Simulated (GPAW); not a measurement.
## Core-hole calculation of the Ti L₃ edge in Ti (Titanium, P6_3/mmc)

Aim: the near-edge shape at the Ti L₃ edge of Ti (Titanium, P6_3/mmc), and what the core hole does to it.

Method: X-ray absorption from dipole matrix elements to empty bands, plane-wave PAW LDA, in GPAW 26.7.0.

### 1. The structure

Symmetry: P6_3/mmc, No. 194, hexagonal system. Conventional cell: a = 2.950 Å, b = 2.950 Å, c = 4.680 Å, α = 90.00°, β = 90.00°, γ = 120.00°. Nearest to Ti lie 12 Ti at 2.89 to 2.95 Å.

### 2. The field without a hole

The ground state comes first: it tells whether the system has a gap, which decides how the excited electron is treated.

Input file scf.py:

```python
import numpy as np
from ase import Atoms
from ase.parallel import parprint, paropen
from gpaw import GPAW, PW, FermiDirac, Mixer, MixerDif, setup_paths
from gpaw.test import gen
setup_paths.insert(0, '.')
gen('Ti', name='nch2p', xcname='LDA', corehole=(2, 1, 0), write_xml=True)
from gpaw.mpi import world
world.barrier()

atoms = Atoms('Ti2',
    cell=[[2.95, 0, 0],
     [-1.475, 2.55477494, 0],
     [0, 0, 4.68]],
    scaled_positions=[[0.66666667, 0.33333333, 0.75],
     [0.33333333, 0.66666667, 0.25]],
    pbc=True)
atoms.calc = calc = GPAW(legacy_gpaw=True, mode=PW(430, force_complex_dtype=True), xc='LDA', setups={0: 'nch2p'},
    kpts={'size': (10, 10, 5), 'gamma': True}, occupations=FermiDirac(0.05),
    charge=0, mixer=Mixer(0.1, 5, 50), maxiter=150,
    convergence={'density': 0.0001, 'eigenstates': 1e-6}, txt='scf.txt')
energy = atoms.get_potential_energy() + calc.get_reference_energy()
ef = calc.get_fermi_level()
out = dict(energy=energy, fermi=ef, forces=atoms.get_forces().tolist())
parprint(f'all-electron energy {energy:.4f} eV, Fermi level {ef:.4f} eV')
ev = np.array([[calc.get_eigenvalues(k, s) for k in range(len(calc.get_ibz_k_points()))] for s in range(calc.get_number_of_spins())])
out['homo'], out['lumo'], out['counts'] = ev[ev < ef].max(), ev[ev > ef].min(), sorted(set((ev < ef).sum((0, 2)).tolist()))
out['filled'] = (ev[:, 0] < ef).sum(1).tolist()
import json
with paropen('out.json', 'w') as f:
    json.dump(out, f)
```

Started as:

```console
> OMP_NUM_THREADS=1 mpirun -n 4 gpaw python scf.py
```

Numbers of over 12 decimals in the logs are rounded to 6 here.

The program printed:

```text
Input parameters:
  convergence: {density: 0.0001,
                eigenstates: 1e-06}
  kpts: {gamma: True,
         size: (10, 10, 5)}
  maxiter: 150
  mixer: {backend: pulay,
          beta: 0.1,
          method: separate,
          nmaxold: 5,
          weight: 50}
  mode: {ecut: 430.0,
         force_complex_dtype: True,
         name: pw}
  occupations: {fixmagmom: False,
                name: fermi-dirac,
                width: 0.05}
  setups: {0: nch2p}

Initialize ...

[... PAW data sets ...]

Reference energy: -46347.898112  # eV

Spin-paired calculation

[... convergence settings ...]
Symmetries present (total): 6
  [... symmetry matrices ...]

500 k-points: 10 x 10 x 5 Monkhorst-Pack grid + [1/20,1/20,0.000000]
58 k-points in the irreducible part of the Brillouin zone
       k-points in crystal coordinates                weights
   0:     0.00000000    0.00000000    0.00000000          1/500
   1:     0.00000000    0.00000000    0.20000000          2/500
   2:     0.00000000    0.00000000    0.40000000          2/500
   3:     0.10000000    0.00000000   -0.40000000          6/500
   4:     0.10000000    0.00000000   -0.20000000          6/500
   5:     0.10000000    0.00000000    0.00000000          6/500
   6:     0.10000000    0.00000000    0.20000000          6/500
   7:     0.10000000    0.00000000    0.40000000          6/500
   8:     0.20000000   -0.10000000    0.00000000          6/500
   9:     0.20000000   -0.10000000    0.20000000         12/500
          ...
  57:     0.50000000    0.50000000    0.40000000          6/500

Wave functions: Plane wave expansion
  Cutoff energy: 430.000 eV
  Number of coefficients (min, max): 688, 731
  Pulay-stress correction: 0.000000 eV/Ang^3 (de/decut=0.000000)
  Using FFTW library
  Wavefunction extrapolation:
    Improved wavefunction reuse through dual PAW basis

Occupation numbers: Fermi-Dirac:
  width: 0.0500  # eV

Eigensolver
   Davidson(niter=2)

Densities:
  Coarse grid: 15*15*24 grid
  Fine grid: 30*30*48 grid
  Total Charge: 0.000000

Density mixing:
  Method: separate
  Backend: pulay
  Linear mixing parameter: 0.1
  old densities: 5
  Width of damping distribution: 1.1
  Damping of long wavelength oscillations: 50

[... Hamiltonian set-up ...]
Number of atoms: 2
Number of atomic orbitals: 26
Number of bands in calculation: 19
Number of valence electrons: 24
Bands to converge: occupied

... initialized

Initializing position-dependent things.

Density initialized from atomic densities
Creating initial wave functions:
  19 bands from LCAO basis set

          Ti

        Ti

Atomic positions and initial magnetic moments

Positions:
   0 Ti     1.475000    0.851592    3.510000    ( 0.0000,  0.0000,  0.0000)
   1 Ti    -0.000000    1.703183    1.170000    ( 0.0000,  0.0000,  0.0000)

Unit cell:
           periodic     x           y           z      points  spacing
  1. axis:    yes    2.950000    0.000000    0.000000    15     0.1703
  2. axis:    yes   -1.475000    2.554775    0.000000    15     0.1703
  3. axis:    yes    0.000000    0.000000    4.680000    24     0.1950

  Lengths:   2.950000   2.950000   4.680000
  Angles:   90.000000  90.000000 120.000000

Effective grid spacing dv^(1/3) = 0.1869

iter:   1   -15.199024
iter:   2   -15.025122   -1.76  -1.38
iter:   3   -14.776960   -0.59  -1.44
iter:   4   -15.693077   -0.34  -2.03
iter:   5   -14.899564   -1.17  -1.43
iter:   6   -14.772941   -1.29  -1.73
iter:   7   -14.771291   -2.19  -2.12
iter:   8   -14.762117c  -2.32  -2.24
iter:   9   -14.763952c  -3.41  -2.52
iter:  10   -14.763840c  -4.11  -2.52
iter:  11   -14.765691c  -4.13  -2.55
iter:  12   -14.760480c  -2.63  -2.49
iter:  13   -14.760642c  -3.53  -3.40
iter:  14   -14.760671c  -4.58  -4.04c
iter:  15   -14.760684c  -5.24  -3.64
iter:  16   -14.760749c  -4.96  -3.57
iter:  17   -14.760664c  -4.56  -3.34
iter:  18   -14.760673c  -4.84  -3.95
iter:  19   -14.760668c  -5.39  -4.29c
iter:  20   -14.760684c  -4.93  -3.94
iter:  21   -14.760669c  -6.04c -3.93
iter:  22   -14.760668c  -6.86c -4.47c

Converged after 22 iterations.

Dipole moment: (0.000000, -0.000000, 0.000001) |e|*Ang

Energy contributions relative to reference atoms: (reference = -46347.898112)

Kinetic:         +7.375316
Potential:       -7.613623
External:        +0.000000
XC:             -14.509458
Entropy (-ST):   -0.016917
Local:           -0.004445
SIC:             +0.000000
--------------------------
Free energy:    -14.769127
Extrapolated:   -14.760668

Showing only first 2 kpts
 Kpt  Band  Eigenvalues  Occupancy
  0    10      8.81543    0.00000
  0    11      8.81546    0.00000
  0    12      8.87012    0.00000
  0    13      8.91947    0.00000

  1    10      8.39427    0.00219
  1    11      8.69599    0.00001
  1    12      8.69601    0.00001
  1    13      8.74513    0.00000

Fermi level: 8.05358

No gap
No difference between direct/indirect transitions

Forces in eV/Ang:
  0 Ti    0.00000    0.00000   -0.00000
  1 Ti    0.00000    0.00000    0.00000
Scalar-relativistic atomic LDA calculation for Ti (Titanium, Z=22)
Core hole in 2p state (2p occupation: 6.0)
600 radial gridpoints.
|------------------------------------------------|
|------------------------------------------------|
[... the atom generator's iteration count ...]

Energy contributions:
-------------------------
Kinetic:     +858.169401
XC:           -40.035523
Potential:  -1669.760805
-------------------------
Total:       -851.626927

state      eigenvalue         ekin         rmax
-----------------------------------------------
1s^2.0 :  -178.412898   235.142209        0.046
2s^2.0 :   -19.674824    40.676506        0.270
2p^6.0 :   -16.315972    39.591103        0.219
3s^2.0 :    -2.287902     8.427789        0.869
3p^6.0 :    -1.425558     7.161594        0.900
3d^2.0 :    -0.164024     3.704740        0.977
4s^2.0 :    -0.168799     0.875365        2.882
4p^0.0 :    -0.056429     0.465286        3.811
-----------------------------------------------
(units: Bohr and Hartree)

Generating PAW setup
Kinetic energy of the core from tauc = 793.509929
Cutoffs:
rc(s)=2.400
rc(p)=2.000
rc(d)=2.000
rc(vbar)=1.800
rc(comp)=2.300
rc(nct)=2.400

Kinetic energy of the core states: 789.184048
Charge: 0.0
Core electrons: 10.0
Valence electrons: 12.0
Pseudo-core charge: 0.000001
Shape function alpha=1.890
Pseudo-electron charge 6.382666
state    eigenvalue         norm
--------------------------------
3s(2) :    -2.287902     0.302066
4s(2) :    -0.168799     0.990650
3p(6) :    -1.425558     0.436626
4p(0) :    -0.056429     0.981035
3d(2) :    -0.164024     0.588737
*d    :     0.835976
--------------------------------

Diagonalizing with gridspacing h=0.050

state   all-electron     PAW
-------------------------------
3s:      -2.287902    -2.288205
3p:      -1.425558    -1.426242
3d:      -0.164024    -0.164519
*f:                    0.065395
-------------------------------
all-electron energy -46362.6588 eV, Fermi level 8.0536 eV
```

The job ended after 6.3 s (4 MPI ranks of Intel Xeon 6975P-C (Granite Rapids), shared host; peak memory 0.17 GiB).

The mesh shows no gap, so the system is treated as a metal and the core electron is put at the Fermi level (neutral cell).

### 3. Spectrum without a core hole, Ti atom 1

This cheap baseline ignores the attraction of the hole: it shows the absorber's empty states as they are in the ground state. The data set with a hole of occupation 0 only carries the core orbital.

The absorber has 6 Ti at 2.89 Å and 6 Ti at 2.95 Å (anticuboctahedral, as in hcp, site symmetry -6m2).

Input file xas.py:

```python
import numpy as np
from ase import Atoms
from ase.parallel import parprint, paropen
from gpaw import GPAW, PW, FermiDirac, Mixer, MixerDif, setup_paths
from gpaw.test import gen
setup_paths.insert(0, '.')
gen('Ti', name='nch2p', xcname='LDA', corehole=(2, 1, 0), write_xml=True)
from gpaw.mpi import world
world.barrier()

atoms = Atoms('Ti2',
    cell=[[2.95, 0, 0],
     [-1.475, 2.55477494, 0],
     [0, 0, 4.68]],
    scaled_positions=[[0.66666667, 0.33333333, 0.75],
     [0.33333333, 0.66666667, 0.25]],
    pbc=True)
atoms.calc = calc = GPAW(legacy_gpaw=True, mode=PW(430, force_complex_dtype=True), xc='LDA', setups={0: 'nch2p'},
    kpts={'size': (13, 13, 7), 'gamma': True}, occupations=FermiDirac(0.1),
    charge=0, mixer=Mixer(0.1, 5, 50), maxiter=150,
    convergence={'density': 0.0001, 'eigenstates': 1e-6}, txt='scf.txt')
energy = atoms.get_potential_energy() + calc.get_reference_energy()
ef = calc.get_fermi_level()
out = dict(energy=energy, fermi=ef, forces=atoms.get_forces().tolist())
parprint(f'all-electron energy {energy:.4f} eV, Fermi level {ef:.4f} eV')
ev = np.array([[calc.get_eigenvalues(k, s) for k in range(len(calc.get_ibz_k_points()))] for s in range(calc.get_number_of_spins())])
out['homo'], out['lumo'], out['counts'] = ev[ev < ef].max(), ev[ev > ef].min(), sorted(set((ev < ef).sum((0, 2)).tolist()))
out['filled'] = (ev[:, 0] < ef).sum(1).tolist()

from ase.units import Ha
from gpaw.xas import dipole_matrix_elements
nb = int(calc.get_number_of_electrons() / 2) + 34
top = nb
nscf = calc.fixed_density(kpts={'size': (11, 11, 6), 'gamma': True},
    convergence={'eigenstates': 1.0}, txt='nscf.txt')
nscf.diagonalize_full_hamiltonian(nbands=nb)
cell = atoms.cell.array
ops = [cell.T @ U.T @ np.linalg.inv(cell.T) for U in nscf.wfs.kd.symmetry.op_scc]
E = np.arange(-25, 34, 0.1)
fwhm = np.interp(E, [4, 25], [0.9, 3.5])
Y, X, zero, highest = 0, 0, 1e9, 1e9
for spin in range(nscf.get_number_of_spins()):
    wfs = nscf.wfs
    mine = wfs.bd.get_slice()  # this rank's bands
    A = dipole_matrix_elements(wfs.setups[0])
    eps = np.zeros((wfs.kd.nibzkpts, nb))
    d = np.zeros((3, A.shape[1], wfs.kd.nibzkpts, nb), complex)
    for kpt in wfs.kpt_u:
        if kpt.s == spin and 0 in kpt.P_ani:
            eps[kpt.k, mine] = kpt.eps_n * Ha
            d[:, :, kpt.k, mine] = (kpt.weight * wfs.nspins / 2) ** 0.5 * np.inner(A, kpt.P_ani[0])
    world.sum(eps)
    world.sum(d)
    T = np.einsum('amkn,bmkn->abkn', d, d.conj()).real
    T = sum(np.einsum('ai,ijkn,bj->abkn', R, T, R) for R in ops) / len(ops)
    empty = eps > ef
    zero, highest = min(zero, eps[empty].min()), min(highest, eps[:, top - 1].min())
    lines = [(eps, T, empty)] if spin == 0 else lines + [(eps, T, empty)]
for eps, T, empty in lines:
    f = np.einsum('aakn->akn', T).reshape(3, -1)
    x = eps.ravel() - zero
    w = np.interp(x, E, fwhm) / 2.35482
    g = np.exp(-0.5 * ((E[:, None] - x) / w) ** 2) / (w * (2 * np.pi) ** 0.5)
    Y = Y + (f * empty.ravel()) @ g.T
    X = X + (f * ~empty.ravel()) @ g.T
out.update(E=E.round(2).tolist(), xas=Y.tolist(), xes=X.tolist(), zero=zero, valid=highest - zero, nk=len(eps), nb=nb)
for i in range(0, len(E), 10):
    parprint(f'{E[i]:7.2f}', *(f'{v:10.3e}' for v in Y[:, i]))
import json
with paropen('out.json', 'w') as f:
    json.dump(out, f)
```

Started as:

```console
> OMP_NUM_THREADS=1 mpirun -n 4 gpaw python xas.py
```

The program printed:

```text
Input parameters:
  convergence: {density: 0.0001,
                eigenstates: 1e-06}
  kpts: {gamma: True,
         size: (13, 13, 7)}
  maxiter: 150
  mixer: {backend: pulay,
          beta: 0.1,
          method: separate,
          nmaxold: 5,
          weight: 50}
  mode: {ecut: 430.0,
         force_complex_dtype: True,
         name: pw}
  occupations: {fixmagmom: False,
                name: fermi-dirac,
[...]
*d    :     0.835976
--------------------------------

Diagonalizing with gridspacing h=0.050

state   all-electron     PAW
-------------------------------
3s:      -2.287902    -2.288205
3p:      -1.425558    -1.426242
3d:      -0.164024    -0.164519
*f:                    0.065395
-------------------------------
all-electron energy -46362.6561 eV, Fermi level 8.0419 eV
[...]
32.00  2.373e-04  2.373e-04  2.452e-04
  33.00  2.369e-04  2.369e-04  2.354e-04
[key lines of the parts left out:]
Converged after 16 iterations.
Dipole moment: (0.000001, -0.000001, 0.000003) |e|*Ang
Free energy:    -14.798750
Fermi level: 8.04195
```

Elapsed: 21 s, on 4 MPI ranks; peak memory 0.25 GiB; 83 s of CPU time.

The Ti L₃ spectrum, Ti atom 1, no core hole (energy from the lowest empty level; intensity scaled to a mean of 1 over the first 20 eV; polarised curves are means over the symmetry-equivalent atoms):

```tsv
E (eV)	isotropic	ε ⊥ c	ε ∥ c
-2.0	0.00	0.00	0.00
-1.0	0.01	0.01	0.01
0.0	1.26	1.12	1.54
1.0	3.16	3.21	3.04
2.0	2.22	2.27	2.11
3.0	4.56	4.52	4.63
4.0	1.72	1.75	1.66
5.0	0.67	0.68	0.64
6.0	0.46	0.44	0.50
7.0	0.20	0.19	0.24
8.0	0.44	0.44	0.44
9.0	0.76	0.78	0.72
10.0	0.63	0.64	0.61
11.0	0.50	0.49	0.50
12.0	0.54	0.53	0.55
13.0	0.61	0.61	0.62
14.0	0.56	0.57	0.56
15.0	0.47	0.47	0.46
16.0	0.39	0.39	0.39
17.0	0.35	0.35	0.35
18.0	0.35	0.35	0.35
19.0	0.36	0.35	0.37
20.0	0.36	0.35	0.38
21.0	0.38	0.37	0.40
22.0	0.41	0.41	0.40
23.0	0.41	0.42	0.38
24.0	0.40	0.41	0.37
25.0	0.38	0.38	0.37
26.0	0.35	0.35	0.35
27.0	0.32	0.32	0.33
28.0	0.31	0.31	0.32
29.0	0.31	0.31	0.32
30.0	0.32	0.31	0.33
31.0	0.32	0.32	0.33
32.0	0.32	0.31	0.32
```

Main maxima below 30 eV (height): 0.9 eV (3.18), 3.2 eV (4.76), 9.1 eV (0.76) and 13.1 eV (0.61). At an L edge the dipole rule selects empty d (and weakly s) states on the absorber, and the strong line at the onset measures the empty part of its d band. 2p–3d multiplets, which reshape such L edges, aren't in a one-electron spectrum.

The same matrix elements for filled bands give the Ti L₃ emission of Ti atom 1 (ground-state approximation; energy from the lowest empty level, largest value 1):

```tsv
E (eV)	emission
-24.00	0.00
-23.25	0.00
-22.50	0.00
-21.75	0.00
-21.00	0.00
-20.25	0.00
-19.50	0.00
-18.75	0.00
-18.00	0.00
-17.25	0.00
-16.50	0.00
-15.75	0.00
-15.00	0.00
-14.25	0.00
-13.50	0.00
-12.75	0.00
-12.00	0.00
-11.25	0.00
-10.50	0.00
-9.75	0.00
-9.00	0.00
-8.25	0.00
-7.50	0.00
-6.75	0.00
-6.00	0.00
-5.25	0.01
-4.50	0.01
-3.75	0.03
-3.00	0.13
-2.25	0.44
-1.50	0.77
-0.75	0.99
0.00	0.41
0.75	0.02
1.50	0.00
2.25	0.00
3.00	0.00
```

Emission maxima: -0.8 eV (1.00).

### 4. Reference energy of the supercell

The photon energy needs a difference of total energies, so the cell and mesh of the coming hole run are first run without a hole.

Changes to scf.py since step 2:

```diff
@@ -10,11 +10,17 @@
 
-atoms = Atoms('Ti2',
-    cell=[[2.95, 0, 0],
-     [-1.475, 2.55477494, 0],
-     [0, 0, 4.68]],
-    scaled_positions=[[0.66666667, 0.33333333, 0.75],
-     [0.33333333, 0.66666667, 0.25]],
+atoms = Atoms('Ti8',
+    cell=[[-1.475, -2.55477494, -4.68],
+     [1.475, 2.55477494, -4.68],
+     [5.9, 0, 0]],
+    scaled_positions=[[0.45833333, 0.79166667, 0.16666667],
+     [0.95833333, 0.29166667, 0.16666667],
+     [0.45833333, 0.79166667, 0.66666667],
+     [0.95833333, 0.29166667, 0.66666667],
+     [0.54166667, 0.20833333, 0.83333333],
+     [0.04166667, 0.70833333, 0.83333333],
+     [0.54166667, 0.20833333, 0.33333333],
+     [0.04166667, 0.70833333, 0.33333333]],
     pbc=True)
 atoms.calc = calc = GPAW(legacy_gpaw=True, mode=PW(430, force_complex_dtype=True), xc='LDA', setups={0: 'nch2p'},
-    kpts={'size': (10, 10, 5), 'gamma': True}, occupations=FermiDirac(0.05),
+    kpts={'size': (5, 5, 5), 'gamma': True}, occupations=FermiDirac(0.1),
     charge=0, mixer=Mixer(0.1, 5, 50), maxiter=150,
```

Started as:

```console
> OMP_NUM_THREADS=1 mpirun -n 4 gpaw python scf.py
```

The program printed:

```text
Input parameters:
  convergence: {density: 0.0001,
                eigenstates: 1e-06}
  kpts: {gamma: True,
         size: (5, 5, 5)}
  maxiter: 150
  mixer: {backend: pulay,
          beta: 0.1,
          method: separate,
          nmaxold: 5,
          weight: 50}
  mode: {ecut: 430.0,
         force_complex_dtype: True,
         name: pw}
  occupations: {fixmagmom: False,
                name: fermi-dirac,
[...]
4s(2) :    -0.168799     0.990650
3p(6) :    -1.425558     0.436626
4p(0) :    -0.056429     0.981035
3d(2) :    -0.164024     0.588737
*d    :     0.835976
--------------------------------

Diagonalizing with gridspacing h=0.050

state   all-electron     PAW
-------------------------------
3s:      -2.287902    -2.288205
3p:      -1.425558    -1.426242
3d:      -0.164024    -0.164519
*f:                    0.065395
-------------------------------
all-electron energy -185450.6301 eV, Fermi level 8.0424 eV
[key lines of the parts left out:]
Converged after 18 iterations.
Dipole moment: (-0.000000, 0.000000, -0.000000) |e|*Ang
Free energy:    -59.197928
Fermi level: 8.04239
```

Run time: 56 s. Hardware: 4 MPI ranks; peak memory 0.3 GiB; 3.7 min of CPU time.

Reference energy: -185450.630 eV with the cores included.

(Continued in part 2 of 3.)

[Banner, clock and machine lines of the logs are left out without a mark of their own.]

[Logs are printed without paths, hosts, clocks, repeated set-up lines and the standing remarks that a program may print on its own settings, such as how far it seeks lower states.]

[Hosts, paths, dates, database ids (printed as entryN), source tags and the programs' standing remarks are cut or masked in the printed files.]

[Lists of maxima count a maximum above −3 eV only where it reaches 4 % of the highest in the window and stands out from its surroundings by 2 % of it (1.5 % where it reaches 55 %); shoulders and weaker maxima are passed over, and of the rest the first, up to two pre-edge ones and the few strongest are named.]
